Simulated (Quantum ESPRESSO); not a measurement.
## Strain and the band edges of MgH2 (invented, CdI2 type)

Aim: how do the band edges of MgH2 (invented, CdI2 type) move and split under small strains? The cell was relaxed beforehand at this level; its volume lies 23.4 % under that of the starting entry.

Main program and level: Quantum ESPRESSO 7.5; DFT LDA, scalar-relativistic, plane waves, GBRV ultrasoft pseudopotentials.

Report form: the programs' logs are mostly left out.

## Step 1: The structure

Symmetry: P-3m1, No. 164, trigonal system. Conventional cell: a = 2.967 Å, b = 2.967 Å, c = 4.184 Å, α = 90.00°, β = 90.00°, γ = 120.00°. Nearest to Mg lie 6 H at 1.95 Å. Nearest to H lie 3 Mg at 1.95 Å. Farther neighbours are not listed.

## Step 2: Ground state

The self-consistent density of the unstrained cell, on which its band runs build.

File scf.in:

```
&CONTROL
  calculation = 'scf'
  prefix      = 'x'
  outdir      = './tmp'
  pseudo_dir  = './pseudo'
  tprnfor     = .true.
  tstress     = .true.
/
&SYSTEM
  ibrav       = 0
  nat         = 3
  ntyp        = 2
  ecutwfc     = 45.0
  ecutrho     = 270.0
  occupations = 'fixed'
  nbnd        = 8
/
&ELECTRONS
  conv_thr         = 1.0d-12
  mixing_beta      = 0.7
  electron_maxstep = 100
/
ATOMIC_SPECIES
 Mg     24.3050  Mg.upf
 H       1.0080  H.upf
CELL_PARAMETERS angstrom
     2.967122935    0.000000000    0.000000000
    -1.483561467    2.569603838    0.000000000
     0.000000000    0.000000000    4.183560122
ATOMIC_POSITIONS crystal
 Mg     0.000000000   0.000000000   0.000000000
 H      0.333333333   0.666666667   0.223590571
 H      0.666666667   0.333333333   0.776409429
K_POINTS automatic
 9 9 4 0 0 0
```

Launch:

```
$ OMP_NUM_THREADS=1 mpirun -n 4 pw.x -nk 4 -in scf.in > scf.out
```

It took 3.4 s on 4 MPI ranks of Intel Xeon Platinum 8488C (Sapphire Rapids), shared host; peak memory 0.09 GiB.

A gap read on the k-mesh alone can miss the band edges.

Numbers from this step:

- free energy: -1733.2155 eV
- energy per atom: -577.7385 eV
- volume per atom: 10.63 Å³
- pressure: -0.02 GPa
- gap on the ground-state mesh: 3.653 eV

At this level the gap is 3.65 eV on the k-mesh of the self-consistent run, which can miss the band edges.

## Step 3: Curvature at the band edges

Central differences along 13 directions give the curvature at each extremum. Two step lengths are used, which the caption names.

File bands.in:

```
&CONTROL
  verbosity = 'high'
  calculation = 'bands'
  prefix      = 'x'
  outdir      = './tmp'
  pseudo_dir  = './pseudo'
/
&SYSTEM
  nbnd = 15
  ibrav       = 0
  nat         = 3
  ntyp        = 2
  ecutwfc     = 45.0
  ecutrho     = 270.0
  occupations = 'fixed'
/
&ELECTRONS
  diago_full_acc = .true.
  diago_thr_init = 1.0d-9
  conv_thr         = 1.0d-12
  mixing_beta      = 0.7
  electron_maxstep = 100
/
ATOMIC_SPECIES
 Mg     24.3050  Mg.upf
 H       1.0080  H.upf
CELL_PARAMETERS angstrom
     2.967122935    0.000000000    0.000000000
    -1.483561467    2.569603838    0.000000000
     0.000000000    0.000000000    4.183560122
ATOMIC_POSITIONS crystal
 Mg     0.000000000   0.000000000   0.000000000
 H      0.333333333   0.666666667   0.223590571
 H      0.666666667   0.333333333   0.776409429
K_POINTS crystal
 159
   0.000000000  0.446057312 -0.386753059 1
   0.018889291  0.436612666 -0.386753059 1
   0.000000000  0.462415918 -0.386753059 1
   0.000000000  0.446057312 -0.360119688 1
   0.013356746  0.450946220 -0.386753059 1
   0.013356746  0.427811657 -0.386753059 1
   0.013356746  0.439378939 -0.367920422 1
   0.013356746  0.439378939 -0.405585696 1
      [... 151 more points cut here ...]
```

Launch:

```
$ OMP_NUM_THREADS=1 mpirun -n 4 pw.x -nk 4 -in bands.in > bands.out
```

Wall time 5.1 s (4 MPI ranks); peak memory 0.09 GiB; 19 s of CPU time.

Numbers from this step:

```
gap                             : 3.488 eV
least direct gap at the extrema : 4.523 eV
```

Principal masses from central differences at 0.008 and 0.03 1/Å; none where several bands meet, where no mass tensor could be fitted or where the gap at the point is too small for a parabola; 0.04 and 0.08 1/Å away from Γ, extrapolated to zero step, since the plane-wave count jumps with k. Band extrema:

```csv
band,point,k1,k2,k3,valleys in the zone,degeneracy,E - E_VBM (eV),direct gap there (eV),m1 (m_e),m2 (m_e),m3 (m_e),DOS mass of one valley (m_e),conductivity mass (m_e),non-parabolicity (1/eV)
conduction,"(0,0.45,-0.39)",0,0.4461,-0.3868,6,1,3.488,4.523,0.271,0.735,1.06,0.597,0.501,-
conduction,K,0.3333,0.3333,0,2,1,4.089,5.597,0.401,0.401,1.04,0.551,0.505,-
valence,Γ-K 0.55,0.1842,0.1849,0,6,1,0,6.527,0.588,0.868,3.41,1.2,0.954,-
```

The refined gap is 3.488 eV, 165 meV under the value on the ground-state mesh, which misses an extremum.

## Step 4: Ground state of the strained cell: uniform, +1 %

Uniform scaling of the cell gives the volume potentials and the stiffness against it.

The cell differs from the one that the last finished run ended in (a 2.967 → 2.997 Å, b 2.967 → 2.997 Å, c 4.184 → 4.225 Å).

File relax.in:

```
&CONTROL
  calculation   = 'relax'
  prefix        = 'x'
  outdir        = './tmp'
  pseudo_dir    = './pseudo'
  tprnfor       = .true.
  tstress       = .true.
  forc_conv_thr = 1.5d-04
  etot_conv_thr = 1.0d-06
  nstep         = 40
/
&SYSTEM
  ibrav       = 0
  nat         = 3
  ntyp        = 2
  ecutwfc     = 45.0
  ecutrho     = 270.0
  occupations = 'fixed'
  nbnd        = 8
/
&ELECTRONS
  conv_thr         = 1.0d-10
  mixing_beta      = 0.7
  electron_maxstep = 100
/
&IONS
/
ATOMIC_SPECIES
 Mg     24.3050  Mg.upf
 H       1.0080  H.upf
CELL_PARAMETERS angstrom
     2.996794164    0.000000000    0.000000000
    -1.498397082    2.595299876    0.000000000
     0.000000000    0.000000000    4.225395723
ATOMIC_POSITIONS crystal
 Mg     0.000000000   0.000000000   0.000000000
 H      0.333333333   0.666666667   0.223590571
 H      0.666666667   0.333333333   0.776409429
K_POINTS automatic
 6 6 4 0 0 0
```

Launch:

```
$ OMP_NUM_THREADS=1 mpirun -n 4 pw.x -nk 4 -in relax.in > relax.out
```

It took 6.6 s on 4 MPI ranks; peak memory 0.16 GiB; 25 s of CPU time.

The steps of the relaxation:

```
step  energy less that of the first step (eV)  largest force (eV/Å)
   1                                   0.0000                0.0728
   2                                  -0.0002                0.0671
   3                                  -0.0004                0.0607
   4                                  -0.0007                0.0512
   5                                  -0.0010                0.0369
   6                                  -0.0013                0.0155
   7                                  -0.0014                0.0000
   8                                  -0.0014                0.0000
```

The atoms that moved most (Å):

```
atom     dx     dy      dz  length
  H2  0.000  0.000  -0.019   0.019
  H3  0.000  0.000   0.019   0.019
```

Final coordinates:

```cif
data_structure
_symmetry_space_group_name_H-M 'P 1'
_symmetry_Int_Tables_number 1
_cell_length_a 2.9968
_cell_length_b 2.9968
_cell_length_c 4.2254
_cell_angle_alpha 90.000
_cell_angle_beta 90.000
_cell_angle_gamma 120.000
_cell_volume 32.86
loop_
_atom_site_label
_atom_site_type_symbol
_atom_site_fract_x
_atom_site_fract_y
_atom_site_fract_z
_atom_site_occupancy
Mg1 Mg 0.00000 0.00000 0.00000 1
H2 H 0.33333 0.66667 0.21912 1
H3 H 0.66667 0.33333 0.78088 1
```

The relaxation ends 0.5 meV an atom lower, with a largest force of 1.5e-5 eV/Å.

## Step 5: Strained cell: uniform, +1 %

The levels at the band extrema in this cell.

File bands.in:

```
&CONTROL
  verbosity = 'high'
  calculation   = 'bands'
  prefix        = 'x'
  outdir        = './tmp'
  pseudo_dir    = './pseudo'
/
&SYSTEM
  nbnd = 12
  ibrav       = 0
  nat         = 3
  ntyp        = 2
  ecutwfc     = 45.0
  ecutrho     = 270.0
  occupations = 'fixed'
/
&ELECTRONS
  diago_full_acc = .true.
  diago_thr_init = 1.0d-9
  conv_thr         = 1.0d-10
  mixing_beta      = 0.7
  electron_maxstep = 100
/
ATOMIC_SPECIES
 Mg     24.3050  Mg.upf
 H       1.0080  H.upf
CELL_PARAMETERS angstrom
     2.996794164    0.000000000    0.000000000
    -1.498397082    2.595299876    0.000000000
     0.000000000    0.000000000    4.225395723
ATOMIC_POSITIONS crystal
 Mg     0.000000000   0.000000000   0.000000000
 H      0.333333333   0.666666667   0.219115892
 H      0.666666667   0.333333333   0.780884108
K_POINTS crystal
 10
  -0.446057312  0.446057312  0.386753059 1
   0.000000000 -0.446057312  0.386753059 1
  -0.446057312  0.000000000 -0.386753059 1
   0.333333333  0.333333333  0.000000000 1
  -0.369112957  0.184922847  0.000012664 1
  -0.184190111 -0.184922847  0.000012664 1
  -0.369112957  0.184190111 -0.000012664 1
  -0.184190111  0.369112957 -0.000012664 1
  -0.184922847 -0.184190111 -0.000012664 1
   0.184922847 -0.369112957 -0.000012664 1
```

Launch:

```
$ OMP_NUM_THREADS=1 mpirun -n 4 pw.x -nk 4 -in bands.in > bands.out
```

It took 2.1 s on 4 MPI ranks; peak memory 0.16 GiB.

From the highest filled level of the list; bands 1 to 6 are filled. Levels at the listed points:

```csv
k1,k2,k3,band 4 (eV),band 5 (eV),band 6 (eV),band 7 (eV),band 8 (eV),band 9 (eV)
-0.4461,0.4461,0.3868,-40.55,-2.598,-1.009,3.482,5.246,11.36
0,-0.4461,0.3868,-40.55,-2.598,-1.009,3.482,5.246,11.36
-0.4461,0,-0.3868,-40.55,-2.598,-1.009,3.482,5.246,11.36
0.3333,0.3333,0,-40.58,-1.498,-1.498,4.002,7.562,7.562
-0.3691,0.1849,0,-40.55,-4.657,0,6.454,6.468,8.171
-0.1842,-0.1849,0,-40.55,-4.657,0,6.454,6.468,8.171
-0.3691,0.1842,0,-40.55,-4.657,0,6.454,6.468,8.171
-0.1842,0.3691,0,-40.55,-4.657,0,6.454,6.468,8.171
-0.1849,-0.1842,0,-40.55,-4.657,0,6.454,6.468,8.171
0.1849,-0.3691,0,-40.55,-4.657,0,6.454,6.468,8.171
```

## Step 6: Ground state of the strained cell: uniform, -1 %

The same strain reversed: the difference of the two runs gives the linear term.

The cell differs from the one that the last finished run ended in (a 2.997 → 2.937 Å, b 2.997 → 2.937 Å, c 4.225 → 4.142 Å).

Changes to relax.in since step 4:

```diff
@@ -31,5 +31,5 @@
 CELL_PARAMETERS angstrom
-     2.996794164    0.000000000    0.000000000
-    -1.498397082    2.595299876    0.000000000
-     0.000000000    0.000000000    4.225395723
+     2.937451705    0.000000000    0.000000000
+    -1.468725852    2.543907799    0.000000000
+     0.000000000    0.000000000    4.141724521
 ATOMIC_POSITIONS crystal
```

Launch:

```
$ OMP_NUM_THREADS=1 mpirun -n 4 pw.x -nk 4 -in relax.in > relax.out
```

Wall time 6.6 s (4 MPI ranks); peak memory 0.16 GiB; 25 s of CPU time.

Step by step:

| step | energy less that of the first step (eV) | largest force (eV/Å) |
| --- | --- | --- |
| 1 | 0.0000 | 0.0768 |
| 2 | -0.0002 | 0.0702 |
| 3 | -0.0005 | 0.0630 |
| 4 | -0.0008 | 0.0522 |
| 5 | -0.0011 | 0.0361 |
| 6 | -0.0014 | 0.0118 |
| 7 | -0.0014 | 0.0000 |
| 8 | -0.0014 | 0.0000 |

The atoms that moved most (Å):

| atom | dx | dy | dz | length |
| --- | --- | --- | --- | --- |
| H3 | 0.000 | 0.000 | -0.019 | 0.019 |
| H2 | 0.000 | 0.000 | 0.019 | 0.019 |

The relaxed structure:

```
CELL_PARAMETERS angstrom
2.93745 0.00000 0.00000
-1.46873 2.54391 0.00000
0.00000 0.00000 4.14172
ATOMIC_POSITIONS crystal
Mg 0.00000 0.00000 0.00000
H 0.33333 0.66667 0.22807
H 0.66667 0.33333 0.77193
```

First to last step the energy falls by 0.001 eV; the largest move, 0.019 Å, is that of H3 and 1 other atom alike.

## Step 7: Strained cell: uniform, -1 %

Changes to bands.in since step 5:

```diff
@@ -27,9 +27,9 @@
 CELL_PARAMETERS angstrom
-     2.996794164    0.000000000    0.000000000
-    -1.498397082    2.595299876    0.000000000
-     0.000000000    0.000000000    4.225395723
+     2.937451705    0.000000000    0.000000000
+    -1.468725852    2.543907799    0.000000000
+     0.000000000    0.000000000    4.141724521
 ATOMIC_POSITIONS crystal
  Mg     0.000000000   0.000000000   0.000000000
- H      0.333333333   0.666666667   0.219115892
- H      0.666666667   0.333333333   0.780884108
+ H      0.333333333   0.666666667   0.228073125
+ H      0.666666667   0.333333333   0.771926875
 K_POINTS crystal
```

Launch:

```
$ OMP_NUM_THREADS=1 mpirun -n 4 pw.x -nk 4 -in bands.in > bands.out
```

Elapsed: 2.2 s, on 4 MPI ranks; peak memory 0.16 GiB.

From the highest filled level of the list; bands 1 to 6 are filled. Levels at the listed points:

| k1 | k2 | k3 | band 4 (eV) | band 5 (eV) | band 6 (eV) | band 7 (eV) | band 8 (eV) | band 9 (eV) |
| --- | --- | --- | --- | --- | --- | --- | --- | --- |
| -0.4461 | 0.4461 | 0.3868 | -40.46 | -2.614 | -1.066 | 3.491 | 5.26 | 11.82 |
| 0 | -0.4461 | 0.3868 | -40.46 | -2.614 | -1.066 | 3.491 | 5.26 | 11.82 |
| -0.4461 | 0 | -0.3868 | -40.46 | -2.614 | -1.066 | 3.491 | 5.26 | 11.82 |
| 0.3333 | 0.3333 | 0 | -40.49 | -1.522 | -1.522 | 4.173 | 7.661 | 7.661 |
| -0.3691 | 0.1849 | 0 | -40.46 | -4.819 | 0 | 6.598 | 6.642 | 8.331 |
| -0.1842 | -0.1849 | 0 | -40.46 | -4.819 | 0 | 6.598 | 6.642 | 8.331 |
| -0.3691 | 0.1842 | 0 | -40.46 | -4.819 | 0 | 6.598 | 6.642 | 8.331 |
| -0.1842 | 0.3691 | 0 | -40.46 | -4.819 | 0 | 6.598 | 6.642 | 8.331 |
| -0.1849 | -0.1842 | 0 | -40.46 | -4.819 | 0 | 6.598 | 6.642 | 8.331 |
| 0.1849 | -0.3691 | 0 | -40.46 | -4.819 | 0 | 6.598 | 6.642 | 8.331 |

## Step 8: Ground state of the strained cell: along x, +1 %

A stretch along x gives the potentials and stresses for that axis.

The cell differs from the one that the last finished run ended in (a 2.937 → 2.997 Å, b 2.937 → 2.975 Å, c 4.142 → 4.184 Å, γ 120.0 → 120.2°).

Changes to relax.in since step 6:

```diff
@@ -31,5 +31,5 @@
 CELL_PARAMETERS angstrom
-     2.937451705    0.000000000    0.000000000
-    -1.468725852    2.543907799    0.000000000
-     0.000000000    0.000000000    4.141724521
+     2.996794164    0.000000000    0.000000000
+    -1.498397082    2.569603838    0.000000000
+     0.000000000    0.000000000    4.183560122
 ATOMIC_POSITIONS crystal
```

Launch:

```
$ OMP_NUM_THREADS=1 mpirun -n 4 pw.x -nk 4 -in relax.in > relax.out
```

It took 8.3 s on 4 MPI ranks; peak memory 0.16 GiB.

The steps of the relaxation:

```csv
step,energy less that of the first step (eV),largest force (eV/Å)
1,0.0000,0.0203
2,0.0000,0.0187
3,0.0000,0.0169
4,-0.0001,0.0142
5,-0.0001,0.0101
6,-0.0001,0.0040
7,-0.0001,0.0001
```

The relaxed structure:

```
CELL_PARAMETERS angstrom
2.99679 0.00000 0.00000
-1.49840 2.56960 0.00000
0.00000 0.00000 4.18356
ATOMIC_POSITIONS crystal
Mg 0.00000 0.00000 0.00000
H 0.33346 0.66693 0.22236
H 0.66654 0.33307 0.77764
```

From the first step to the last the energy fell by 0.000 eV, and the largest move was 0.005 Å (H2 and 1 other atom alike).

## Step 9: Strained cell: along x, +1 %

Changes to bands.in since step 7:

```diff
@@ -27,9 +27,9 @@
 CELL_PARAMETERS angstrom
-     2.937451705    0.000000000    0.000000000
-    -1.468725852    2.543907799    0.000000000
-     0.000000000    0.000000000    4.141724521
+     2.996794164    0.000000000    0.000000000
+    -1.498397082    2.569603838    0.000000000
+     0.000000000    0.000000000    4.183560122
 ATOMIC_POSITIONS crystal
  Mg     0.000000000   0.000000000   0.000000000
- H      0.333333333   0.666666667   0.228073125
- H      0.666666667   0.333333333   0.771926875
+ H      0.333464246   0.666928492   0.222364182
+ H      0.666535754   0.333071508   0.777635818
 K_POINTS crystal
```

Launch:

```
$ OMP_NUM_THREADS=1 mpirun -n 4 pw.x -nk 4 -in bands.in > bands.out
```

It took 1.9 s on 4 MPI ranks; peak memory 0.16 GiB.

From the highest filled level of the list; bands 1 to 6 are filled. Levels at the listed points:

| k1 | k2 | k3 | band 4 (eV) | band 5 (eV) | band 6 (eV) | band 7 (eV) | band 8 (eV) | band 9 (eV) |
| --- | --- | --- | --- | --- | --- | --- | --- | --- |
| -0.4461 | 0.4461 | 0.3868 | -40.55 | -2.638 | -1.063 | 3.429 | 5.19 | 11.51 |
| 0 | -0.4461 | 0.3868 | -40.55 | -2.584 | -1.016 | 3.506 | 5.281 | 11.37 |
| -0.4461 | 0 | -0.3868 | -40.55 | -2.638 | -1.063 | 3.429 | 5.19 | 11.51 |
| 0.3333 | 0.3333 | 0 | -40.58 | -1.555 | -1.512 | 4.004 | 7.581 | 7.612 |
| -0.3691 | 0.1849 | 0 | -40.55 | -4.752 | -0.0157 | 6.465 | 6.485 | 8.186 |
| -0.1842 | -0.1849 | 0 | -40.55 | -4.722 | 0 | 6.45 | 6.541 | 8.21 |
| -0.3691 | 0.1842 | 0 | -40.55 | -4.752 | -0.0157 | 6.465 | 6.485 | 8.186 |
| -0.1842 | 0.3691 | 0 | -40.55 | -4.722 | 0 | 6.45 | 6.541 | 8.21 |
| -0.1849 | -0.1842 | 0 | -40.55 | -4.722 | -1.00e-4 | 6.442 | 6.549 | 8.21 |
| 0.1849 | -0.3691 | 0 | -40.55 | -4.722 | -1.00e-4 | 6.442 | 6.549 | 8.21 |

## Step 10: Ground state of the strained cell: along x, -1 %

The opposite sign, so that central differences cancel the even orders.

The cell differs from the one that the last finished run ended in (a 2.997 → 2.937 Å, b 2.975 → 2.960 Å, γ 120.2 → 119.8°).

Changes to relax.in since step 8:

```diff
@@ -31,4 +31,4 @@
 CELL_PARAMETERS angstrom
-     2.996794164    0.000000000    0.000000000
-    -1.498397082    2.569603838    0.000000000
+     2.937451705    0.000000000    0.000000000
+    -1.468725852    2.569603838    0.000000000
      0.000000000    0.000000000    4.183560122
```

Launch:

```
$ OMP_NUM_THREADS=1 mpirun -n 4 pw.x -nk 4 -in relax.in > relax.out
```

It took 8.8 s on 4 MPI ranks; peak memory 0.16 GiB.

The steps of the relaxation:

| step | energy less that of the first step (eV) | largest force (eV/Å) |
| --- | --- | --- |
| 1 | 0.0000 | 0.0206 |
| 2 | 0.0000 | 0.0189 |
| 3 | 0.0000 | 0.0170 |
| 4 | -0.0001 | 0.0141 |
| 5 | -0.0001 | 0.0098 |
| 6 | -0.0001 | 0.0034 |
| 7 | -0.0001 | 0.0004 |

The relaxed structure:

```
CELL_PARAMETERS angstrom
2.93745 0.00000 0.00000
-1.46873 2.56960 0.00000
0.00000 0.00000 4.18356
ATOMIC_POSITIONS crystal
Mg 0.00000 0.00000 0.00000
H 0.33316 0.66631 0.22478
H 0.66684 0.33369 0.77522
```

First to last step the energy falls by 0.000 eV; the largest move, 0.005 Å, is that of H2 and 1 other atom alike.

## Step 11: Strained cell: along x, -1 %

Changes to bands.in since step 9:

```diff
@@ -27,4 +27,4 @@
 CELL_PARAMETERS angstrom
-     2.996794164    0.000000000    0.000000000
-    -1.498397082    2.569603838    0.000000000
+     2.937451705    0.000000000    0.000000000
+    -1.468725852    2.569603838    0.000000000
      0.000000000    0.000000000    4.183560122
@@ -32,4 +32,4 @@
  Mg     0.000000000   0.000000000   0.000000000
- H      0.333464246   0.666928492   0.222364182
- H      0.666535754   0.333071508   0.777635818
+ H      0.333155463   0.666310927   0.224775600
+ H      0.666844537   0.333689073   0.775224400
 K_POINTS crystal
```

Launch:

```
$ OMP_NUM_THREADS=1 mpirun -n 4 pw.x -nk 4 -in bands.in > bands.out
```

Elapsed: 2.2 s, on 4 MPI ranks; peak memory 0.16 GiB.

From the highest filled level of the list; bands 1 to 6 are filled. Levels at the listed points:

| k1 | k2 | k3 | band 4 (eV) | band 5 (eV) | band 6 (eV) | band 7 (eV) | band 8 (eV) | band 9 (eV) |
| --- | --- | --- | --- | --- | --- | --- | --- | --- |
| -0.4461 | 0.4461 | 0.3868 | -40.48 | -2.587 | -1.022 | 3.532 | 5.304 | 11.65 |
| 0 | -0.4461 | 0.3868 | -40.48 | -2.643 | -1.071 | 3.452 | 5.212 | 11.8 |
| -0.4461 | 0 | -0.3868 | -40.48 | -2.587 | -1.022 | 3.532 | 5.304 | 11.65 |
| 0.3333 | 0.3333 | 0 | -40.5 | -1.522 | -1.476 | 4.159 | 7.593 | 7.626 |
| -0.3691 | 0.1849 | 0 | -40.48 | -4.734 | 0 | 6.575 | 6.614 | 8.301 |
| -0.1842 | -0.1849 | 0 | -40.48 | -4.765 | -0.017 | 6.513 | 6.629 | 8.28 |
| -0.3691 | 0.1842 | 0 | -40.48 | -4.734 | 0 | 6.575 | 6.614 | 8.301 |
| -0.1842 | 0.3691 | 0 | -40.48 | -4.765 | -0.017 | 6.513 | 6.629 | 8.28 |
| -0.1849 | -0.1842 | 0 | -40.48 | -4.765 | -0.0169 | 6.521 | 6.622 | 8.279 |
| 0.1849 | -0.3691 | 0 | -40.48 | -4.765 | -0.0169 | 6.521 | 6.622 | 8.279 |

## Step 12: Ground state of the strained cell: along z, +1 %

A stretch along z gives the potentials and stresses for that axis.

The cell differs from the one that the last finished run ended in (a 2.937 → 2.967 Å, b 2.960 → 2.967 Å, c 4.184 → 4.225 Å, γ 119.8 → 120.0°).

Changes to relax.in since step 10:

```diff
@@ -31,5 +31,5 @@
 CELL_PARAMETERS angstrom
-     2.937451705    0.000000000    0.000000000
-    -1.468725852    2.569603838    0.000000000
-     0.000000000    0.000000000    4.183560122
+     2.967122935    0.000000000    0.000000000
+    -1.483561467    2.569603838    0.000000000
+     0.000000000    0.000000000    4.225395723
 ATOMIC_POSITIONS crystal
```

Launch:

```
$ OMP_NUM_THREADS=1 mpirun -n 4 pw.x -nk 4 -in relax.in > relax.out
```

Wall time 6.1 s (4 MPI ranks); peak memory 0.16 GiB.

(Part 1 of 2 ends here.)

[Launcher and loader lines and one remark on files are left out of these logs.]

[Logs are printed without paths, hosts, clocks, repeated set-up lines and the standing remarks that a program may print on its own settings, such as how far it seeks lower states.]

[Hosts, paths, dates, database ids (printed as entryN), source tags and the programs' standing remarks are cut or masked in the printed files.]
